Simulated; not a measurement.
# The Ti2NCl2 MXene monolayer between two gates, part 2 of 4

Aim: charge, voltage and capacitance of the Ti2NCl2 MXene monolayer in a field-effect set-up.

Plane-wave DFT, PBE-D3(BJ), built-in PAW (the session's first sound run).

So far. Step 2 (Relaxation): The lattice constant a goes from 3.029 to 3.201 Å.

### 3. Gated layer, added electrons 0, start network

The slab is cut off from its images along the normal. A charged sheet stands for each gate, the layer takes the opposite charge, and a barrier ahead of the sheet keeps electrons from leaking to it. The uncharged case sets the zero; a dense mesh is needed because few carriers fill a small part of the zone.

The cell differs from the one that the last finished run ended in (c 42.751 → 41.291 Å).

input.yaml

```yaml
crystal:
  lattice:
    - [3.2006841044, 0.0, 0.0]
    - [-1.6003420522, 2.7718737439, 0.0]
    - [0.0, 0.0, 41.2908108854]
  atoms:
    - { symbol: Cl, position: [0.3333333333, 0.6666666667, 0.4347214214] }
    - { symbol: Ti, position: [0.6666666667, 0.3333333333, 0.4753839627] }
    - { symbol: "N", position: [0.0, 0.0, 0.5] }
    - { symbol: Ti, position: [0.3333333333, 0.6666666667, 0.5246160373] }
    - { symbol: Cl, position: [0.6666666667, 0.3333333333, 0.5652785786] }
  periodic: [true, true, false]
  symmetry: { detect: true }
kpoints:
  mp_grid: { grid: [42, 42, 1] }
  band_path:
    path: [[0, 0, 0], [0.5, 0, 0], [0.33333333, 0.33333333, 0], [0, 0, 0]]
    npoints: 16
hamiltonian:
  xc: pbe
  dispersion: d3bj
scf:
  occupations: { method: fermi_dirac, width: 0.05 }
  convergence: { dr2_threshold: 1.0e-10 }
output:
  forces: true
  eigenvalues: true
  dos: { projected: true, e_range: [-3, 3], de: 0.01 }
  write_potential: true
  write_density: true
  volumetric_format: npy
  elf: true
external_charges:
  - { charge: 0, barrier: 10, axis: 3, height: 25.841, sigma: 0.25 }
  - { charge: 0, barrier: 10, axis: 3, height: 15.45, sigma: 0.25 }
```

Launch:

```sh
> dft run input.yaml --threads 4 --pin off --max-ram 12288MiB --backend cpu --events-out ev --progress --plain --runs-dir out
```

Numbers of over 12 decimals in the logs are rounded to 6 here.

The program printed:

```text
[...]
Crystal: 5 atoms, lattice volume = 366.328 Å³
Basis set: ecut = 420 eV, 7265 PW (Γ), exchange–correlation on 48×48×576 points (8 copies of the dense FFT grid, shifted against one another)
Bands: 27, of which v1, the nominal top of the filled ones, is band 22 counted from 1 (21 counted from 0)
Symmetry: 6 space group operations
k-points: 169 of 1764 (time reversal used)
[...]
SCF iter   1: F=—  HF=-7552.184028 eV  |F-HF|=—  |Δ(HF+E_count)|=         —  Δρ=3.31e-3  dr2=2.75e-1  ethr=1.77e-3  ⟨swp⟩=13.9  Hψ=36086  notcnv=0
[...]
SCF iter  10: F=-7552.140418 eV  HF=-7552.140418 eV  |F-HF|=3.77e-9  |Δ(HF+E_count)|=   2.03e-8  Δρ=1.36e-7  dr2=3.93e-11  ethr=1.00e-12  ⟨swp⟩=16.0  Hψ=44668  notcnv=0
SCF 1 converged in 10 iterations: F = -7552.140418 eV  dr2 = 3.93e-11
[...]
NSCF: frozen V_eff on 49 k-points
SCF converged after 10 iterations
Free energy (F): -7552.140418 eV
[...]
Internal energy: -7552.127809 eV  (E = F + TS)
E sigma→0 (E₀):  -7552.134114 eV
Entropy (-TS):   -0.012608 eV (-2.522 meV/atom)
Fermi energy:    -4.155252 eV
[...]
--- Forces (eV/Å), atoms and charges each counted from 1 ---
  atom   1  Cl     0.00000000    -0.00000000     0.05339418
  atom   2  Ti    -0.00000000     0.00000000     0.00767759
  atom   3  N     -0.00000000     0.00000000     0.00000006
  atom   4  Ti     0.00000000     0.00000000    -0.00767438
  atom   5  Cl    -0.00000000     0.00000000    -0.05335817
  external charge   1     0.00000000     0.00000000     0.06015576
  external charge   2     0.00000000     0.00000000    -0.06019500
  max |Σ_I F_I| component, the external charges' with the atoms': 3.28e-8 eV/Å
--- Band table (eV; the first three rows and the last of 169) ---
  k-point 0: bands = [... 18 lower, -7.0822, -7.0822, -4.8974, -4.8974, -3.7384, -2.9386, -2.7753, -2.7753, ... 1 higher]
  k-point 1: bands = [... 18 lower, -7.1214, -7.0949, -4.9028, -4.8854, -3.7383, -2.9618, -2.7739, -2.7356, ... 1 higher]
  k-point 2: bands = [... 18 lower, -7.2349, -7.1318, -4.9206, -4.8502, -3.7379, -3.0070, -2.7695, -2.6510, ... 1 higher]
  k-point 168: bands = [... 18 lower, -9.4176, -8.6999, -4.2048, -4.2048, -4.1597, -2.3294, -2.3294, -2.2880, ... 1 higher]
```

Wall time 62 s (4 threads of Arm Neoverse V2, shared host); peak memory 1.5 GiB.

In the SCF lines HF is the Harris–Foulkes energy and dr2 the Hartree energy of the density residual, in eV; the loop may stop once dr2 is under the threshold and the program's other checks hold. Hψ counts applications of the Hamiltonian.

Numbers from this step:

| Item | Value |
| --- | --- |
| energy at zero smearing | -7552.1341 eV |
| potential beyond the upper barrier and gate, less the barrier, from the Fermi level | 4.155 eV |

Running mean over a fixed 2.7 Å (it still follows the layers) of the planar mean; beyond a gate it holds the 10 eV model barrier. Electron's electrostatic potential energy less the Fermi level against z:

z (Å), electron's electrostatic potential energy less the Fermi level (eV) and a bar from the least value:
```
        4       14.2 ##############################
        6       14.2 ##############################
        8       14.2 ##############################
       10       14.2 ##############################
       12       14.2 ##############################
       14       13.9 ##############################
       16        6.4 ####################
       18       -4.9 ######
       20       -9.9 
       22       -9.1 #
       24       -2.1 ##########
       26        9.7 ########################
       28       14.2 ##############################
       30       14.2 ##############################
       32       14.2 ##############################
       34       14.2 ##############################
       36       14.2 ##############################
```

The density of states has structure finer than the step of the table below, so its rows give means over 0.2 eV, whole bins alone (the curve runs from -3 to 1.24 eV). Peaks (eV: height): -1.20: 3.03, -0.40: 2.96, 0.43: 6.89, 1.03: 7.60, 1.18: 8.24.

Table of density of states by energy, zero at the Fermi level; means over each step:

energy (eV), density of states (states/eV a cell) and a bar:
```
     -2.4       0.00 
     -2.2       0.34 ###
     -2.0       0.99 ########
     -1.8       1.12 #########
     -1.6       1.28 ##########
     -1.4       1.52 ############
     -1.2       2.02 ###############
     -1.0       1.30 ##########
     -0.8       1.00 ########
     -0.6       0.79 ######
     -0.4       1.98 ###############
     -0.2       1.86 ##############
      0.0       1.52 ############
      0.2       1.34 ##########
      0.4       2.39 ##################
      0.6       2.32 ##################
      0.8       2.20 #################
      1.0       3.93 ##############################
```

Projected DOS per atom over height of the atomic layer and energy from the Fermi level. Layers: Cl Ti N Ti Cl from below.

Ten even steps from '0' (0.00 states/eV) to '9' (2.36 states/eV), each cell a mean:
```
09190
06060
04040
04040
04040
02020
02020
03030
03030
01010
01010
02020
03030
02020
02020
02020
01010
01010
00000
00000
00000
00000
```
Columns: height of the atomic layer (Å) from 17.9 to 23.3 (not evenly spaced); rows upwards: energy from the Fermi level (eV) from -2.98 to 1.22.

Electronic bands along the path, in eV, zero at the Fermi level:

| point | band 19 | band 20 | band 21 | band 22 | band 23 | band 24 | band 25 | band 26 |
| --- | --- | --- | --- | --- | --- | --- | --- | --- |
| Γ | -2.93 | -2.93 | -0.74 | -0.74 | 0.42 | 1.22 | 1.38 | 1.38 |
| halfway | -3.93 | -3.66 | -1.54 | 0.13 | 0.46 | 1.18 | 1.51 | 1.64 |
| M | -4.28 | -3.99 | -2.18 | 1.06 | 1.23 | 1.73 | 1.77 | 1.80 |
| halfway | -4.88 | -4.54 | -1.38 | 0.60 | 0.79 | 1.62 | 1.91 | 2.12 |
| K | -5.26 | -4.54 | -0.05 | -0.05 | 0.00 | 1.83 | 1.83 | 1.87 |
| halfway | -4.32 | -4.20 | -1.19 | -0.42 | 1.00 | 1.29 | 1.39 | 1.98 |
| Γ | -2.93 | -2.93 | -0.74 | -0.74 | 0.42 | 1.22 | 1.38 | 1.38 |

Force by atom:

| atom | x (eV/Å) | y (eV/Å) | z (eV/Å) | size |
| --- | --- | --- | --- | --- |
| Cl1 | 0.0000 | 0.0000 | 0.0534 | 0.0534 |
| Ti2 | 0.0000 | 0.0000 | 0.0077 | 0.0077 |
| N3 | 0.0000 | 0.0000 | 0.0000 | 0.0000 |
| Ti4 | 0.0000 | 0.0000 | -0.0077 | 0.0077 |
| Cl5 | 0.0000 | 0.0000 | -0.0534 | 0.0534 |

ELF in the ca plane at fractional y = 0.333, with atoms of Ti and Cl within 0.2 Å of it. It is the smooth field of the valence electrons, not physical close to the nuclei.

Values, 5 rows by 16 columns, each cell a mean:
```
0.00 0.00 0.00 0.00 0.04 0.27 0.26 0.42 0.27 0.18 0.58 0.83 0.65 0.09 0.00 0.00
0.00 0.00 0.00 0.00 0.00 0.04 0.15 0.37 0.35 0.22 0.68 0.60 0.77 0.15 0.00 0.00
0.00 0.00 0.00 0.00 0.04 0.26 0.26 0.44 0.26 0.18 0.59 0.83 0.66 0.09 0.00 0.00
0.00 0.00 0.00 0.01 0.21 0.69 0.63 0.17 0.44 0.18 0.21 0.41 0.17 0.01 0.00 0.00
0.00 0.00 0.00 0.01 0.22 0.71 0.64 0.17 0.46 0.18 0.19 0.37 0.15 0.01 0.00 0.00
```
Columns run along c (16.0 Å, from fractional 0.29 to 0.68 of the cell), rows up along a (3.2 Å). Atoms in or near the plane, at fractional coordinates: Ti at (0.48, 0.67), Cl at (0.57, 0.67).

Electrostatic potential energy in the ca plane at fractional y = 0.333, with atoms of Ti and Cl within 0.2 Å of it. With pseudopotentials it is smooth inside the atoms' cores, unlike the true potential.

Ten even steps from '0' (-43 eV) to '9' (10 eV), each cell a mean:
```
99999999999998888777765323566666653357788899
99999999999998888877763000257777510026788899
99999999999998888877762000157777500005788899
99999999999998888877764100267777610026788899
99999999999998888777766433566666654467788899
99999999999998888776667666666555677777888899
99999999999998888776667777766545677778888899
99999999999998888776666666666556677777888899
```
Columns run along c (16.0 Å, from fractional 0.26 to 0.65 of the cell; values clipped at the 3rd and 97th percentile), rows up along a (3.2 Å). Atoms in or near the plane, at fractional coordinates: Ti at (0.48, 0.67), Cl at (0.57, 0.67).

Valence density in the ca plane at fractional y = 0.333, with atoms of Ti and Cl within 0.2 Å of it. It is the smooth field of the valence electrons, not physical close to the nuclei.

Ten steps, logarithmic in the rise over the least value, from '0' (0.0 e/Å³) to '9' (9.2 e/Å³), each cell a mean:
```
00000000000000122223564332223455431000000000
00000000000000011236997422224566642000000000
00000000000000001137998522224653652100000000
00000000000000011236887422223566642000000000
00000000000000123323554332223455431000000000
00000000000001234332223333332222210000000000
00000000000001234432223444432211100000000000
00000000000001233332223333322233210000000000
```
Columns run along c (16.0 Å, from fractional 0.29 to 0.68 of the cell), rows up along a (3.2 Å). Atoms in or near the plane, at fractional coordinates: Ti at (0.48, 0.67), Cl at (0.57, 0.67).

There is no gap.

### 4. Gated layer, added electrons 3×10¹³ per cm², start atoms

input.yaml, the sections that differ from step 3:

```yaml
total_charge: -0.026616
kpoints:
  mp_grid: { grid: [42, 42, 1] }
output:
  forces: true
  eigenvalues: true
  write_potential: true
  write_density: true
  volumetric_format: npy
external_charges:
  - { charge: 0, barrier: 10, axis: 3, height: 25.841, sigma: 0.25 }
  - { charge: 0.013308, axis: 3, height: 27.341, sigma: 0.33 }
  - { charge: 0, barrier: 10, axis: 3, height: 15.45, sigma: 0.25 }
  - { charge: 0.013308, axis: 3, height: 13.95, sigma: 0.33 }
# crystal, hamiltonian, scf: as in step 3
```

The program printed:

```text
[...]
Crystal: 5 atoms, lattice volume = 366.328 Å³
Basis set: ecut = 420 eV, 7265 PW (Γ), exchange–correlation on 48×48×576 points (8 copies of the dense FFT grid, shifted against one another)
Bands: 27, of which v1, the nominal top of the filled ones, is band 22 counted from 1 (21 counted from 0)
Symmetry: 6 space group operations
k-points: 169 of 1764 (time reversal used)
[...]
SCF iter   1: F=—  HF=-7555.959274 eV  |F-HF|=—  |Δ(HF+E_count)|=         —  Δρ=4.67e-2  dr2=1.70e1  ethr=3.10e-3  ⟨swp⟩=13.8  Hψ=36982  notcnv=0
[...]
SCF iter  12: F=-7552.239495 eV  HF=-7552.239495 eV  |F-HF|=1.38e-9  |Δ(HF+E_count)|=   1.43e-8  Δρ=1.31e-7  dr2=3.82e-11  ethr=1.00e-12  ⟨swp⟩=18.3  Hψ=52089  notcnv=0
SCF 1 converged in 12 iterations: F = -7552.239495 eV  dr2 = 3.82e-11
[...]
SCF converged after 12 iterations
Free energy (F): -7552.239495 eV
[...]
Internal energy: -7552.227067 eV  (E = F + TS)
E sigma→0 (E₀):  -7552.233281 eV
Entropy (-TS):   -0.012428 eV (-2.486 meV/atom)
Fermi energy:    -3.239761 eV
[...]
--- Forces (eV/Å), atoms and charges each counted from 1 ---
  atom   1  Cl     0.00000000     0.00000000     0.00910647
  atom   2  Ti    -0.00000000     0.00000000     0.09887529
  atom   3  N     -0.00000000     0.00000000     0.00000010
  atom   4  Ti     0.00000000     0.00000000    -0.09887106
  atom   5  Cl    -0.00000000    -0.00000000    -0.00906965
  external charge   1     0.00000000     0.00000000     0.06424178
  external charge   2     0.00000000     0.00000000    -0.00180520
  external charge   3     0.00000000     0.00000000    -0.06428281
  external charge   4     0.00000000     0.00000000     0.00180520
  max |Σ_I F_I| component, the external charges' with the atoms': 1.25e-7 eV/Å
--- Band table (eV; the first three rows and the last of 169) ---
  k-point 0: bands = [... 18 lower, -6.2286, -6.2286, -3.9926, -3.9926, -2.8399, -2.0420, -1.8788, -1.8788, ... 1 higher]
  k-point 1: bands = [... 18 lower, -6.2677, -6.2412, -3.9983, -3.9807, -2.8398, -2.0656, -1.8773, -1.8388, ... 1 higher]
  k-point 2: bands = [... 18 lower, -6.3809, -6.2777, -4.0167, -3.9459, -2.8393, -2.1116, -1.8730, -1.7532, ... 1 higher]
  k-point 168: bands = [... 18 lower, -8.5618, -7.8060, -3.3051, -3.3051, -3.2665, -1.4271, -1.4271, -1.4005, ... 1 higher]
```

Run time: 65 s. Hardware: 4 threads; peak memory 1.5 GiB; 4.2 min of CPU time.

This step gave:

```yaml
energy_at_zero_smearing: -7552.2333 eV
potential_beyond_the_upper_barrier_and_gate_less_the_barrier_from_the_fermi_level: 3.240 eV
```

Force by atom:

| atom | x (eV/Å) | y (eV/Å) | z (eV/Å) | size |
| --- | --- | --- | --- | --- |
| Cl1 | 0.0000 | 0.0000 | 0.0091 | 0.0091 |
| Ti2 | 0.0000 | 0.0000 | 0.0989 | 0.0989 |
| N3 | 0.0000 | 0.0000 | 0.0000 | 0.0000 |
| Ti4 | 0.0000 | 0.0000 | -0.0989 | 0.0989 |
| Cl5 | 0.0000 | 0.0000 | -0.0091 | 0.0091 |

Against the uncharged case this takes +0.92 V.

### 5. Gated layer, added electrons -3×10¹³ per cm², start atoms

input.yaml, as its differences from that of step 4:

```diff
@@ -13,3 +13,3 @@
   symmetry: { detect: true }
-total_charge: -0.026616
+total_charge: 0.026616
 kpoints:
@@ -30,4 +30,4 @@
   - { charge: 0, barrier: 10, axis: 3, height: 25.841, sigma: 0.25 }
-  - { charge: 0.013308, axis: 3, height: 27.341, sigma: 0.33 }
+  - { charge: -0.013308, axis: 3, height: 27.341, sigma: 0.33 }
   - { charge: 0, barrier: 10, axis: 3, height: 15.45, sigma: 0.25 }
-  - { charge: 0.013308, axis: 3, height: 13.95, sigma: 0.33 }
+  - { charge: -0.013308, axis: 3, height: 13.95, sigma: 0.33 }
```

The program printed:

```text
[...]
Crystal: 5 atoms, lattice volume = 366.328 Å³
Basis set: ecut = 420 eV, 7265 PW (Γ), exchange–correlation on 48×48×576 points (8 copies of the dense FFT grid, shifted against one another)
Bands: 27, of which v1, the nominal top of the filled ones, is band 21 counted from 1 (20 counted from 0)
Symmetry: 6 space group operations
k-points: 169 of 1764 (time reversal used)
[...]
--- Band table (eV; the first three rows and the last of 169) ---
  k-point 0: bands = [... 17 lower, -8.4902, -7.9393, -7.9393, -5.8055, -5.8055, -4.6404, -3.8387, -3.6751, ... 2 higher]
  k-point 1: bands = [... 17 lower, -8.4951, -7.9787, -7.9522, -5.8106, -5.7933, -4.6403, -3.8614, -3.6736, ... 2 higher]
  k-point 2: bands = [... 17 lower, -8.5098, -8.0926, -7.9895, -5.8278, -5.7578, -4.6399, -3.9058, -3.6694, ... 2 higher]
  k-point 168: bands = [... 17 lower, -10.2734, -10.2734, -9.5969, -5.1077, -5.1077, -5.0564, -3.2351, -3.2351, ... 2 higher]
[key lines of the parts left out:]
SCF converged after 12 iterations
Free energy (F): -7552.018277 eV
Fermi energy:    -5.073860 eV
```

Elapsed: 66 s, on 4 threads; peak memory 1.5 GiB.

Against the uncharged case this takes -0.92 V.

### 6. Gated layer, added electrons 8×10¹³ per cm², start atoms

input.yaml, as its differences from that of step 5:

```diff
@@ -13,3 +13,3 @@
   symmetry: { detect: true }
-total_charge: 0.026616
+total_charge: -0.070976
 kpoints:
@@ -30,4 +30,4 @@
   - { charge: 0, barrier: 10, axis: 3, height: 25.841, sigma: 0.25 }
-  - { charge: -0.013308, axis: 3, height: 27.341, sigma: 0.33 }
+  - { charge: 0.035488, axis: 3, height: 27.341, sigma: 0.33 }
   - { charge: 0, barrier: 10, axis: 3, height: 15.45, sigma: 0.25 }
-  - { charge: -0.013308, axis: 3, height: 13.95, sigma: 0.33 }
+  - { charge: 0.035488, axis: 3, height: 13.95, sigma: 0.33 }
```

The program printed:

```text
[...]
Crystal: 5 atoms, lattice volume = 366.328 Å³
Basis set: ecut = 420 eV, 7265 PW (Γ), exchange–correlation on 48×48×576 points (8 copies of the dense FFT grid, shifted against one another)
Bands: 27, of which v1, the nominal top of the filled ones, is band 22 counted from 1 (21 counted from 0)
Symmetry: 6 space group operations
k-points: 169 of 1764 (time reversal used)
[...]
--- Band table (eV; the first three rows and the last of 169) ---
  k-point 0: bands = [... 18 lower, -4.8145, -4.8145, -2.4925, -2.4925, -1.3507, -0.5560, -0.3923, -0.3923, ... 1 higher]
  k-point 1: bands = [... 18 lower, -4.8533, -4.8268, -2.4986, -2.4808, -1.3505, -0.5802, -0.3908, -0.3520, ... 1 higher]
  k-point 2: bands = [... 18 lower, -4.9660, -4.8627, -2.5181, -2.4465, -1.3501, -0.6275, -0.3864, -0.2651, ... 1 higher]
  k-point 168: bands = [... 18 lower, -7.1333, -6.3234, -1.8137, -1.8137, -1.7859, 0.0688, 0.0688, 0.0700, ... 1 higher]
[key lines of the parts left out:]
SCF converged after 13 iterations
Free energy (F): -7552.353603 eV
Fermi energy:    -1.721279 eV
```

Elapsed: 68 s, on 4 threads; peak memory 1.5 GiB.

Against the uncharged case this takes +2.43 V.

### 7. Gated layer, added electrons -8×10¹³ per cm², start atoms

input.yaml, as its differences from that of step 6:

```diff
@@ -13,3 +13,3 @@
   symmetry: { detect: true }
-total_charge: -0.070976
+total_charge: 0.070976
 kpoints:
@@ -30,4 +30,4 @@
   - { charge: 0, barrier: 10, axis: 3, height: 25.841, sigma: 0.25 }
-  - { charge: 0.035488, axis: 3, height: 27.341, sigma: 0.33 }
+  - { charge: -0.035488, axis: 3, height: 27.341, sigma: 0.33 }
   - { charge: 0, barrier: 10, axis: 3, height: 15.45, sigma: 0.25 }
-  - { charge: 0.035488, axis: 3, height: 13.95, sigma: 0.33 }
+  - { charge: -0.035488, axis: 3, height: 13.95, sigma: 0.33 }
```

The program printed:

```text
[...]
Crystal: 5 atoms, lattice volume = 366.328 Å³
Basis set: ecut = 420 eV, 7265 PW (Γ), exchange–correlation on 48×48×576 points (8 copies of the dense FFT grid, shifted against one another)
Bands: 27, of which v1, the nominal top of the filled ones, is band 21 counted from 1 (20 counted from 0)
Symmetry: 6 space group operations
k-points: 169 of 1764 (time reversal used)
[...]
--- Band table (eV; the first three rows and the last of 169) ---
  k-point 0: bands = [... 17 lower, -9.9275, -9.3754, -9.3754, -7.3256, -7.3256, -6.1507, -5.3459, -5.1812, ... 2 higher]
  k-point 1: bands = [... 17 lower, -9.9323, -9.4150, -9.3885, -7.3303, -7.3132, -6.1506, -5.3676, -5.1798, ... 2 higher]
  k-point 2: bands = [... 17 lower, -9.9468, -9.5295, -9.4265, -7.3464, -7.2770, -6.1502, -5.4106, -5.1756, ... 2 higher]
  k-point 168: bands = [... 17 lower, -11.7018, -11.7018, -11.0981, -6.6191, -6.6191, -6.5579, -4.7513, -4.7513, ... 2 higher]
[key lines of the parts left out:]
SCF converged after 12 iterations
Free energy (F): -7551.763241 eV
Fermi energy:    -6.611298 eV
```

Wall time 66 s (4 threads); peak memory 1.5 GiB; 4.3 min of CPU time.

Against the uncharged case this takes -2.46 V.

(Part 2 of 4 ends here.)

[Logs are printed without paths, hosts, clocks, repeated set-up lines and the standing remarks that a program may print on its own settings, such as how far it seeks lower states.]

[Hosts, paths, dates, database ids (printed as entryN), source tags and the programs' standing remarks are cut or masked in the printed files.]

[Maps of the electrostatic potential energy from the program leave out the sawtooth potential of an applied field or a dipole correction, so their vacuum need not be flat; planar profiles and work functions include it.]

[The density of states shown here was stored with 400 of the rows of the run's finer table, so its peaks can read low, often by over a quarter, or be missed, and its means over a window can be off by a tenth or more.]
